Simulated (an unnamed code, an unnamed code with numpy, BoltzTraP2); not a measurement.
# What limits the mobility in SnCl2 (invented, CdI2 type)

Estimate the carrier mobilities of SnCl2 (invented, CdI2 type) from masses, dielectric constants, phonons and deformation potentials. The cell was relaxed beforehand at this level; its volume lies 10.8 % over that of the starting entry.

Main program and level: unnamed code; DFT PBEsol, scalar-relativistic, plane waves, PAW.

**1. Set-up**

The structure is trigonal, space group P-3m1 (No. 164). Conventional cell: a = 4.203 Å, b = 4.203 Å, c = 6.196 Å, α = 90.00°, β = 90.00°, γ = 120.00°. Nearest to Sn lie 6 Cl at 2.85 Å. Nearest to Cl lie 3 Sn at 2.85 Å. Farther neighbours and most contacts between anions are not listed.

Coordinates:

```cif
data_structure
_symmetry_space_group_name_H-M 'P-3m1'
_symmetry_Int_Tables_number 164
_cell_length_a 4.2030
_cell_length_b 4.2030
_cell_length_c 6.1955
_cell_angle_alpha 90.000
_cell_angle_beta 90.000
_cell_angle_gamma 120.000
_cell_volume 94.78
loop_
_atom_site_label
_atom_site_type_symbol
_atom_site_symmetry_multiplicity
_atom_site_Wyckoff_symbol
_atom_site_fract_x
_atom_site_fract_y
_atom_site_fract_z
_atom_site_occupancy
Sn1 Sn 1 a 0.00000 0.00000 0.00000 1
Cl1 Cl 2 d 0.33333 0.66667 0.24019 1
```

**2. Tight relaxation**

The runs that follow take small differences, which need a base closer to rest than an ordinary relaxation gives.

input.yaml

```yaml
crystal:
  lattice:
    - [4.2029731253, 0.0, 0.0]
    - [-2.1014865626, 3.6398814979, 0.0]
    - [0.0, 0.0, 6.1955239824]
  atoms:
    - { symbol: Sn, position: [0.0, 0.0, 0.0] }
    - { symbol: Cl, position: [0.3333333333, 0.6666666667, 0.240191385] }
    - { symbol: Cl, position: [0.6666666667, 0.3333333333, 0.759808615] }
kpoints:
  mp_grid: { grid: [9, 9, 6] }
hamiltonian:
  xc: pbesol
scf:
  occupations: { method: fixed }
output:
  forces: true
  stress: true
  eigenvalues: true
relax:
  adjacent_minimum: "off"
  f_tol: 0.001
  max_steps: 60
  cell: { stress_tol: 0.01 }
```

Launch:

```bash
dft run input.yaml --threads 2 --pin off --max-ram 5120MiB --backend cpu --events-out ev --progress --plain --runs-dir out
```

Numbers of over 12 decimals in the logs are rounded to 6 here.

What it wrote:

```text
Engine: dft, x86_64-unknown-linux-gnu
Pseudopotentials: kind: paw
Pseudopotential: Sn, paw, valence charge 14, recommended cutoff 420 eV (normal), Sn.paw
Pseudopotential: Cl, paw, valence charge 7, recommended cutoff 420 eV (normal), Cl.paw
Functional definition: PBEsol
  exchange = pbesol_x
  correlation = pbesol_c
Crystal: 3 atoms, lattice volume = 94.781 Å³
[...]
F+E_penalty+E_count = -8074.19985667 eV   max|allowed force component| = 3.580e-4 eV/Å   (the final SCF, on the basis selected at the relaxed cell)
  cell:  # Å, volume = 94.8169 Å³
    - [4.204002, -2.8874782200898936e-11, 0]
    - [-2.102001, 3.640773, 0]
    - [0, 0, 6.194828]
  atoms:
    - { symbol: Sn, position: [0, 0, 0] }
    - { symbol: Cl, position: [0.333333, 0.666667, 0.240060] }
    - { symbol: Cl, position: [0.666667, 0.333333, 0.759940] }
[key lines of the parts left out:]
SCF converged after 5 iterations
Free energy (F): -8074.199857 eV
Fermi energy:    2.927074 eV
P = ⅓ Tr σ = 0.0035 GPa (0.035 kbar)
```

Elapsed: 6.1 s, on 2 threads of Intel Xeon Platinum 8488C (Sapphire Rapids), shared host; peak memory 0.48 GiB; 12 s of CPU time.

Little changed from the start: no atom moved by 0.005 Å and no cell edge by 0.1 %.

This step gave:

* free energy: -8074.1999 eV
* pressure: 0.003507 GPa
* energy per atom: -2691.4000 eV
* volume per atom: 31.61 Å³
* VBM k: 0.3333, 0.3333, -0.5
* CBM k: 0, 0, -0.5
* gap on the ground-state mesh: 2.039 eV
* direct gap on the ground-state mesh: 2.603 eV

**3. Curvature at the band edges**

Central differences along 13 directions give the curvature at each extremum. Two step lengths are used, which the caption names.

input.yaml

```yaml
crystal:
  lattice:
    - [4.2040021471, 0.0, 0.0]
    - [-2.1020010735, 3.640772657, 0.0]
    - [0.0, 0.0, 6.1948275746]
  atoms:
    - { symbol: Sn, position: [0.0, 0.0, 0.0] }
    - { symbol: Cl, position: [0.3333333333, 0.6666666667, 0.2400596273] }
    - { symbol: Cl, position: [0.6666666667, 0.3333333333, 0.7599403727] }
kpoints:
  mp_grid: { grid: [9, 9, 6] }
hamiltonian:
  xc: pbesol
scf:
  occupations: { method: gaussian, width: 0.01 }
  n_extra_bands: 9
output:
  eigenvalues: true
  eigenstates:
    kpoints:
      - [0.0, 0.0, -0.5]
      - [0.005352702, -0.002676351, -0.5]
      - [0.0, 0.004635576, -0.5]
      - [0.0, 0.0, -0.492112501]
      - [0.003784932, 0.001385381, -0.5]
      - [0.003784932, -0.005170313, -0.5]
      - [0.003784932, -0.001892466, -0.494422696]
      - [0.003784932, -0.001892466, -0.505577304]
      [... 98 more points cut here ...]
checkpoint:
  read: start.run
  write: ck
  compress: false
  write_wavefunctions: false
  write_every: 100000
```

What it wrote:

```text
Warning: checkpoint.read: basis.xc_grid differs: saved 2, current 1 (points along each axis for each point of the dense box; where the key is left out runs that use forces, runs that use the stress, dielectric runs by a finite field, finite-displacement phonons, runs of phonons.displacement_patterns under a GGA or a meta-GGA, phonons by method: dfpt, dielectric runs by the response, runs on support functions, runs on [...]
[...]
--- Band table (eV; the first three rows and the last of 62) ---
  k-point 0: bands = [... 10 lower, 0.6529, 0.6529, 1.2326, 1.6779, 5.1467, 6.8858, 6.8858, 10.0577, ... 5 higher]
  k-point 1: bands = [... 10 lower, 0.6776, 0.6776, 0.9787, 1.9354, 5.1042, 6.8611, 6.8611, 10.2083, ... 5 higher]
  k-point 2: bands = [... 10 lower, 0.6831, 0.7080, 0.7080, 2.2408, 5.0141, 6.8128, 6.8128, 10.6413, ... 5 higher]
  k-point 61: bands = [... 10 lower, -0.4211, 1.0170, 1.0170, 2.9271, 7.0226, 7.0226, 7.4284, 11.2195, ... 5 higher]
[key lines of the parts left out:]
SCF converged after 3 iterations
Free energy (F): -8074.199873 eV
Fermi energy:    3.946574 eV
```

Run time: 4.2 s. Hardware: 2 threads; peak memory 0.46 GiB.

This step gave:

- gap: 2.039 eV
- least direct gap at the extrema: 2.603 eV

Principal masses from central differences at 0.008 and 0.03 1/Å; none where several bands meet, where no mass tensor could be fitted or where the gap at the point is too small for a parabola. Band extrema:

```csv
band,point,k1,k2,k3,valleys in the zone,degeneracy,E - E_VBM (eV),direct gap there (eV),m1 (m_e),m2 (m_e),m3 (m_e),DOS mass of one valley (m_e),conductivity mass (m_e),non-parabolicity (1/eV)
conduction,A,0,0,-0.5,1,1,2.039,2.603,0.398,0.398,2.03,0.685,0.543,-
valence,H,0.3333,0.3333,-0.5,2,1,0,4.096,1.02,1.02,1.96,1.27,1.21,-
```

The refined gap is 2.039 eV, within a few meV of the value on the ground-state mesh.

**4. Deformation potentials**

Levels of different cells share no zero. Differences between bands need none; single edges are taken against the potential at the nuclei and a deep semicore band.

This step: DFT PBEsol, scalar-relativistic, plane waves, PAW (unnamed code with numpy post-processing).

This step gave:

```yaml
conduction_volume_potential: -0.718 eV, from the deepest semicore band
valence_volume_potential: -0.266 eV, from the deepest semicore band
longitudinal_constants: 29.3, 29.3, 3.1 GPa, along x, y and z of the run's Cartesian frame, ions relaxed
modulus_for_uniform_scaling_voigt: 9.5 GPa
bulk_modulus: 3 GPa
volume_deformation_potential_of_the_gap: -0.453 eV, dE_gap/dlnV
```

Central differences at +-0.005; hydro per unit volume strain; mean over a degenerate set; potential at the nuclei: smooth potential under a Gaussian of 0.2 Å, mean over atoms; neither reference gives absolute potentials. Deformation, by row:

```
strain        band  point  kx (Å⁻¹)  ky (Å⁻¹)  kz (Å⁻¹)  dE/d(strain), from the electrostatic potential at the nuclei (eV)  the same from the deepest semicore band (eV)  lowest branch less the mean (eV)  highest branch less the mean (eV)
 hydro  conduction      A         0         0    -0.507                                                             -1.616                                        -0.718                                 -                                  -
 hydro     valence      H    -0.996         0    -0.507                                                             -1.163                                        -0.266                                 -                                  -
    xx  conduction      A         0         0    -0.507                                                             -2.593                                         -1.34                                 -                                  -
    xx     valence      H    -0.996         0    -0.507                                                             -1.146                                         0.107                                 -                                  -
    zz  conduction      A         0         0    -0.507                                                              0.345                                         0.467                                 -                                  -
    zz     valence      H    -0.996         0    -0.507                                                             -1.083                                        -0.961                                 -                                  -
```

One per cent more volume, by uniform scaling, moves the gap of 2.04 eV by -5 meV.

**5. Zone-centre phonons and dielectric response**

Polar scattering is set by the two dielectric constants and the longitudinal optical modes, which linear response at the zone centre gives.

This step: DFT PBEsol, scalar-relativistic, plane waves, PAW (unnamed code).

input.yaml, the sections that differ from step 3:

```yaml
scf:
  occupations: { method: fixed }
output:
  eigenvalues: true
phonons:
  method: dfpt
  dielectric: true
  rigid_motions: translations
# crystal, kpoints, hamiltonian: as in step 3
# checkpoint: removed
```

What it wrote:

```text
[...]
Crystal: 3 atoms, lattice volume = 94.817 Å³
Basis set: ecut = 420 eV, 1851 PW (Γ), exchange–correlation on 60×60×90 points (8 copies of the dense FFT grid, shifted against one another)
Bands: 18, of which v1, the nominal top of the filled ones, is band 14 counted from 1 (13 counted from 0)
Symmetry: 12 space group operations
k-points: 140 of 486 (irreducible under 2 space group operations, time reversal used)
[...]
optical modes at Γ + LO–TO along q̂ = [1.0000, 0.0000, 0.0000]:
      ω (cm⁻¹)  modes    IR ((D/Å)²/amu)
[...]
optical modes at Γ + LO–TO along q̂ = [0.0000, 1.0000, 0.0000]:
      ω (cm⁻¹)  modes    IR ((D/Å)²/amu)
[...]
optical modes at Γ + LO–TO along q̂ = [0.0000, 0.0000, 1.0000]:
      ω (cm⁻¹)  modes    IR ((D/Å)²/amu)
         57.22      2            18.4107
        147.33      2             0.0000
        172.41      1             0.0000
        203.99      1             1.1006
[key lines of the parts left out:]
SCF converged after 9 iterations
Free energy (F): -8074.199857 eV
Fermi energy:    2.927074 eV
```

It took 69 s on 2 threads; peak memory 1.2 GiB; 2.3 min of CPU time.

Numbers from this step:

```yaml
point_group: -3m
```

ε∞:

```
4.69 0.00 0.00
0.00 4.69 0.00
0.00 0.00 2.97
```

ε₀ (ions relaxed, fixed cell):

```
67.93  0.00  0.00
 0.00 67.93  0.00
 0.00  0.00  3.71
```

Born charge (rows field, columns displacement) (e), principal values of the symmetric part by kind of site:

```
atom  atoms with these values    low  middle   high   mean
 Sn1                        1   1.46    4.21   4.21   3.29
 Cl2                        2  -2.10   -2.10  -0.73  -1.65
```

In full for Cl2:

```
-2.10  0.00  0.00
 0.00 -2.10  0.00
 0.00  0.00 -0.73
```

Transverse modes. Infrared lines, with heights relative to the strongest:

| position (cm⁻¹) | label | IR intensity ((D/A)^2/amu), degenerate modes summed, relative |
| --- | --- | --- |
| 57 | Eu | 100 |
| 147 | Eg | 0.0 |
| 172 | A1g | 0.0 |
| 182 | A2u | 6.0 |

No LO-TO term; unit eigenvectors of the mass-weighted matrix. The modes at Γ (shares of kinetic energy by element, %):

| mode | frequency (cm⁻¹) | symmetry | Sn % | Cl % |
| --- | --- | --- | --- | --- |
| 1 | 0.0 | - | 63 | 37 |
| 2 | 0.0 | - | 63 | 37 |
| 3 | 0.0 | - | 63 | 37 |
| 4 | 57.2 | Eu | 37 | 63 |
| 5 | 57.2 | Eu | 37 | 63 |
| 6 | 147.3 | Eg | 0 | 100 |
| 7 | 147.3 | Eg | 0 | 100 |
| 8 | 172.4 | A1g | 0 | 100 |
| 9 | 182.4 | A2u | 37 | 63 |

Displacements in mode 4 (57.2 cm⁻¹), the largest set to 1:
```
Sn1  0.60 -0.08  0.00
Cl2 -1.00  0.13  0.00
Cl3 -1.00  0.13  0.00
```

Displacements in mode 6 (147.3 cm⁻¹), the largest set to 1:
```
Sn1  0.00  0.00  0.00
Cl2  1.00 -0.08  0.00
Cl3 -1.00  0.08  0.00
```

The ions raise the dielectric constant from 4.12 to 46.5, as means over the axes. At Γ itself the modes leave out the LO-TO term; with it the longitudinal polar modes lie above their transverse partners.

**6. Polaron and mobility models**

The masses and dielectric data now enter closed formulas: Feynman's polaron for polar coupling.

This step: DFT PBEsol, scalar-relativistic, plane waves, PAW (unnamed code with numpy post-processing).

Numbers from this step:

| Property | Result |
| --- | --- |
| electron hydrogenic level | 3.42 meV, effective-mass donor or acceptor, conductivity mass and static constant |
| electron bohr radius | 45.3 Å |
| hole hydrogenic level | 7.63 meV, effective-mass donor or acceptor, conductivity mass and static constant |
| hole bohr radius | 20.3 Å |
| Wannier exciton binding | 301, 2.36 meV, with eps_inf and with eps_static |

Isotropic Froehlich model, one effective LO mode; binding, v, w, mass and radius near 0 K, while the mobility takes v and w at 300 K. Polarons, by row:

| carrier | Froehlich alpha | alpha hw (meV) | Feynman binding energy (meV) | v | w | model mass v²/w² (band masses) | radius (Å) | Hellwarth mobility at 300 K (cm²/Vs) |
| --- | --- | --- | --- | --- | --- | --- | --- | --- |
| electron | 4.15 | 110 | 118 | 3.69 | 2.28 | 2.62 | 16.6 | 7.01 |
| hole | 5.65 | 149 | 167 | 4.43 | 1.91 | 5.38 | 9.73 | 1.53 |

Polar modes alone. The electron mobility, Hellwarth polaron by temperature:

| temperature (K) | electron mobility, Hellwarth polaron (cm²/Vs) |
| --- | --- |
| 100 | 28.1 |
| 150 | 13.1 |
| 200 | 9.36 |
| 300 | 7.01 |
| 400 | 6.16 |
| 500 | 5.68 |
| 700 | 5.12 |

Polar modes alone. The hole mobility, Hellwarth polaron by temperature:

```csv
temperature (K),"hole mobility, Hellwarth polaron (cm²/Vs)"
100,6.21
150,2.72
200,1.94
300,1.53
400,1.42
500,1.36
700,1.3
```

Formulas: α = (e²/4πε₀ħ)(1/ε∞ − 1/ε₀)√(m/2ħω) with the density-of-states mass of one valley; Feynman's variational v and w at temperature (Ōsaka), with Hellwarth's mobility on the conductivity mass; acoustic rate ∝ D² kT g(E)/C; Brooks–Herring impurities; elastic rates added at each energy, and the polar term solved with its in-scattering on Rode's ladder of energies E ± ħω; hydrogenic level 13.6 eV · m/ε₀² on the conductivity mass.

The models took:

| Item | Value |
| --- | --- |
| masses from | DFT PBEsol, scalar-relativistic, plane waves, PAW  |
| coupling from | DFT PBEsol, scalar-relativistic, plane waves, PAW  |
| ε∞ | 4.119  |
| ε static | 46.52  |
| LO energy | 26.42 meV, effective (Hellwarth-Biaggio B) |
| longitudinal modulus | 20.6 GPa |
| potential reference | deepest semicore band  |
| electron DOS mass | 0.685 m_e, one valley and band |
| electron conductivity mass | 0.543 m_e |
| electron valleys or bands | 1  |
| hole DOS mass | 1.27 m_e, one valley and band |
| hole conductivity mass | 1.21 m_e |
| hole valleys or bands | 2  |

**7. Results**

```yaml
electron_polaron: α = 4.15, binding 118 meV, Hellwarth mobility (polar modes) 7.01 cm²/Vs at 300 K
hole_polaron: α = 5.65, binding 167 meV, Hellwarth mobility (polar modes) 1.53 cm²/Vs at 300 K
electron_hydrogenic_level: 3.42 meV, effective-mass donor or acceptor, conductivity mass and static constant
electron_bohr_radius: 45.3 Å
hole_hydrogenic_level: 7.63 meV, effective-mass donor or acceptor, conductivity mass and static constant
hole_bohr_radius: 20.3 Å
wannier_exciton_binding: 301, 2.36 meV, with eps_inf and with eps_static
```

**Reading.** Both carriers couple with intermediate strength, and form large polarons of raised mass. No relaxation-time mobility is given for the electron: its polar coupling is too strong for a scattering picture. No relaxation-time mobility is given for the hole: its polar coupling is too strong for a scattering picture. The continuum model cannot tell whether a carrier traps itself on a few atoms, as holes do in many halides and oxides. The masses differ strongly by direction, which one averaged mobility hides. These are closed-form models on parabolic, isotropic bands, good for trends. They leave out intervalley, optical deformation and piezoelectric scattering, so where polar coupling is weak the mobilities can be several times too high, for holes up to ten times. Semilocal functionals usually give gaps that are too small, and light masses that are too light along with them. Spin–orbit coupling is left out, which can shift and split bands of the heavier elements. The structure was built on a prototype and is not known to exist; its stability against other structures was not tested. If the crystal is layered, the relaxed spacing and all that follows from it lack the dispersion forces that bind the layers.

[Launcher and loader lines and one remark on files are left out of these logs.]

[Logs are printed without paths, hosts, clocks, repeated set-up lines and the standing remarks that a program may print on its own settings, such as how far it seeks lower states.]

[Hosts, paths, dates, database ids (printed as entryN), source tags and the programs' standing remarks are cut or masked in the printed files.]
